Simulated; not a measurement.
# Thickness series of a Hf/Li2O/Hf junction, part 3 of 3

How fast does the current through Hf/Li2O/Hf fall with each added layer? Both electrodes are Hf hcp(0001); the barrier is Li2O fluorite(111) (whole trilayers). In the first transport cell, after relaxation, the nearest pair of electrode and barrier is Hf–Li at 3.46 Å, at a slant, at the lower face and Hf–Li at 3.69 Å, at a slant, at the upper one. All share a net of side 3.2 Å, which strains the lower electrode by +0.0 % and the barrier by -2.3 %, against typed lattice constants near PBE's. The first steps treat the bulk electrodes alone.

PBE DFT, plane waves, PAW files (the session's first sound run).

So far, transmission at the Fermi level (a spin, zone mean): step 4 (transmission over a wide range of energy) 0.00889; step 5 (conductance on a fine mesh, atomic planes in the barrier 6, gap between the …) 0.0398; step 6 (conductance, 31 atoms) 0.0119; step 7 (conductance, atomic planes in the barrier 12, gap between the electrodes 15.66 Å) 0.00234; step 8 (conductance, atomic planes in the barrier 15, gap between the electrodes 18.38 Å) 3.9e-4.

### Step 11. The same cell, other settings, 31 atoms

This step: PBE DFT, plane waves, PAW files; ballistic transmission by layer matching between semi-infinite leads; changed: basis.ecutrho_ratio = 8, kpoints.mp_grid.grid = [4, 4, 1], basis.ecutwfc = "700 eV".

System of this step: Hf/Li2O/Hf. The cell holds 31 atoms: 22 Hf, 6 Li and 3 O. Its edges and angles: a = 3.200 Å, b = 3.200 Å, c = 77.411 Å, α = 90.0°, β = 90.0°, γ = 120.0°. Regions: left electrode, 11 atoms (11 Hf); barrier, 9 atoms (6 Li and 3 O); right electrode, 11 atoms (11 Hf). Vacuum lies along c.

This run repeats an earlier one, its twin (the spectrum run, 9 atomic planes between the electrodes), with three settings changed (kpoints.mp_grid.grid, basis.ecutrho_ratio, basis.ecutwfc; files written aside). It is meant to test whether the SCF mesh is converged, whether the cutoff of the density is converged and whether the cutoff is converged. Where the input is shown as a difference, that is against the step before, not the twin.

Contents of input.yaml:

```yaml
crystal:
  lattice:
    - [3.2, 0.0, 0.0]
    - [-1.6, 2.7712812921, 0.0]
    - [0.0, 0.0, 77.4106077369]
  atoms:
    - { symbol: Hf, position: [0.33333333, 0.66666667, 0.0904268834] }
    - { symbol: Hf, position: [0.0, 0.0, 0.1232297468] }
    - { symbol: Hf, position: [0.33333333, 0.66666667, 0.1560326101] }
    - { symbol: Hf, position: [0.0, 0.0, 0.1888354735] }
    - { symbol: Hf, position: [0.33333333, 0.66666667, 0.2216383369] }
    - { symbol: Hf, position: [0.0, 0.0, 0.2544412003] }
    - { symbol: Hf, position: [0.33333333, 0.66666667, 0.2872440636] }
    - { symbol: Hf, position: [0.0, 0.0, 0.320046927] }
[... 19 atom lines left out ...]
    - { symbol: Hf, position: [0.0, 0.0, 0.8111645265] }
    - { symbol: Hf, position: [0.33333333, 0.66666667, 0.8439673899] }
    - { symbol: Hf, position: [0.0, 0.0, 0.8767702532] }
    - { symbol: Hf, position: [0.33333333, 0.66666667, 0.9095731166] }
kpoints:
  mp_grid: { grid: [4, 4, 1] }
scf:
  occupations: { method: fermi_dirac, width: 0.1 }
  max_iter: 150
hamiltonian:
  xc: pbe
output:
  transmission:
    kmesh: [12, 12]
    e_range: [-2.5, 2.5]
    de: 0.1
    leads: [[4, 6], [25, 27]]
  dos: { projected: true, e_range: [-6, 5], de: 0.05 }
  write_potential: true
  write_density: true
  volumetric_format: npy
basis:
  ecutrho_ratio: 8
  ecutwfc: "700 eV"
```

On the command line:

```console
$ dft run input.yaml --threads 4 --pin off --max-ram 10240MiB --backend cpu --events-out ev --progress --plain --runs-dir out
```

Elapsed: 6.6 min, on 4 threads of Arm Neoverse V1, shared host; peak memory 6.5 GiB.

Residual by cycle:

cycle, log10 residual and a bar from the least value:
```
        1        2.0 ##############################
        2        0.6 ##########################
        3       -0.8 #####################
        4       -2.4 ################
        5       -2.7 ###############
        6       -3.9 ###########
        7       -4.3 ##########
        8       -5.2 #######
        9       -6.0 ####
       10       -6.6 ##
       11       -7.4
```

The run finished with changed settings (basis.ecutrho_ratio = 8, kpoints.mp_grid.grid = [4, 4, 1] and basis.ecutwfc = "700 eV"); it serves as a test.

The transmission at the Fermi level, both spins, is 0.0300 against 0.0178 in the twin: a change of +69 %, at 0.60 times the CPU time.

Side by side:

```csv
quantity,this run,sound run,difference
free energy (eV),-348805.74,-348805.61,-0.130
Fermi energy (eV),13.915,13.977,-0.0616
"transmission at the Fermi level (a spin, zone mean)",0.014992,0.0088945,0.00610
channels of the lower lead,0.52778,0.70833,-0.181
channels of the upper lead,0.52778,0.66667,-0.139
potential step in the lower lead (meV),68.3,87.4,-19.1
potential step in the upper lead (meV),7.8,26.1,-18.3
```

The two runs differ clearly in the potential step in the upper lead: 7.8 meV against 26.1 meV.

### Step 12. A check of the settings, 28 atoms

This step: PBE DFT, plane waves, PAW files; ballistic transmission by layer matching between semi-infinite leads; changed: scf.convergence.dr2_threshold = 1e-06.

System of this step: Hf/Li2O/Hf. The cell holds 28 atoms: 22 Hf, 4 Li and 2 O. Cell: a = 3.200 Å, b = 3.200 Å, c = 74.692 Å, α = 90.0°, β = 90.0°, γ = 120.0°. Regions: left electrode, 11 atoms (11 Hf); barrier, 6 atoms (4 Li and 2 O); right electrode, 11 atoms (11 Hf). Vacuum lies along c.

This run repeats an earlier one, its twin (the conductance run, 6 atomic planes between the electrodes), with one setting changed (scf.convergence.dr2_threshold; files written aside). It is meant to test whether the numerical route changes the result or only the time. Where the input is shown as a difference, that is against the step before, not the twin.

Contents of input.yaml:

```yaml
crystal:
  lattice:
    - [3.2, 0.0, 0.0]
    - [-1.6, 2.7712812921, 0.0]
    - [0.0, 0.0, 74.6915357029]
  atoms:
    - { symbol: Hf, position: [0.33333333, 0.66666667, 0.0937187853] }
    - { symbol: Hf, position: [0.0, 0.0, 0.1277158047] }
    - { symbol: Hf, position: [0.33333333, 0.66666667, 0.1617128241] }
    - { symbol: Hf, position: [0.0, 0.0, 0.1957098435] }
    - { symbol: Hf, position: [0.33333333, 0.66666667, 0.229706863] }
    - { symbol: Hf, position: [0.0, 0.0, 0.2637038824] }
    - { symbol: Hf, position: [0.33333333, 0.66666667, 0.2977009018] }
    - { symbol: Hf, position: [0.0, 0.0, 0.3316979212] }
[... 16 atom lines left out ...]
    - { symbol: Hf, position: [0.66666667, 0.33333333, 0.8042901565] }
    - { symbol: Hf, position: [0.0, 0.0, 0.8382871759] }
    - { symbol: Hf, position: [0.66666667, 0.33333333, 0.8722841953] }
    - { symbol: Hf, position: [0.0, 0.0, 0.9062812147] }
kpoints:
  mp_grid: { grid: [12, 12, 1] }
scf:
  occupations: { method: fermi_dirac, width: 0.1 }
  max_iter: 150
  convergence: { dr2_threshold: 1.0e-06 }
hamiltonian:
  xc: pbe
output:
  transmission:
    kmesh: [30, 30]
    e_range: [-0.26, 0.27]
    de: 0.0375
    leads: [[4, 6], [22, 24]]
```

Run time: 8.7 min. Hardware: 4 threads; peak memory 6.1 GiB.

The run was cut off at the time limit after its SCF cycle had converged; no result of it is taken.

The program's message: “Error: SIGTERM received: cancelled by the caller after 4289 completed steps of the transmission, in an analysis behind the self-consistent cycle: that cycle's result was reported, and what else the de …”

### Step 13. Results

```
1/G at 10.2 Å gap : 0.0273 Ω um²
1/G at 18.4 Å gap : 2.76 Ω um²
decay constant β  : 0.57 Å⁻¹
```

What this shows: A fit of ln G against d gives β = 0.57 Å⁻¹, and step by step the slopes are 0.44, 0.60 and 0.66 Å⁻¹. They differ by more than a fifth, so the fit is an average; how much of this is a real bend and how much error of the runs wasn't traced. At the Fermi level the layers of the barrier in the wide-window run (9 planes) hold from 0.0024 to 0.17 states an eV and atom. The program's largest error estimate on these conductances is 98 %, from the leads' potential steps, in the run that gave 1.1e13 S/m², so that value may be off by a large factor, and what is derived from it shares the doubt. In 4 of these 4 runs a lead's potential steps by more than 25 meV, which the program flags as too much. No spin-orbit coupling, phonons, disorder or image charges enter; the interfaces are ordered, one cell wide and lattice-matched by strain. Semilocal gaps are too small, which can bring a band edge of the barrier nearer to the Fermi level than it is.

[Logs are printed without paths, hosts, clocks, repeated set-up lines and the standing remarks that a program may print on its own settings, such as how far it seeks lower states.]

[Hosts, paths, dates, database ids (printed as entryN), source tags and the programs' standing remarks are cut or masked in the printed files.]
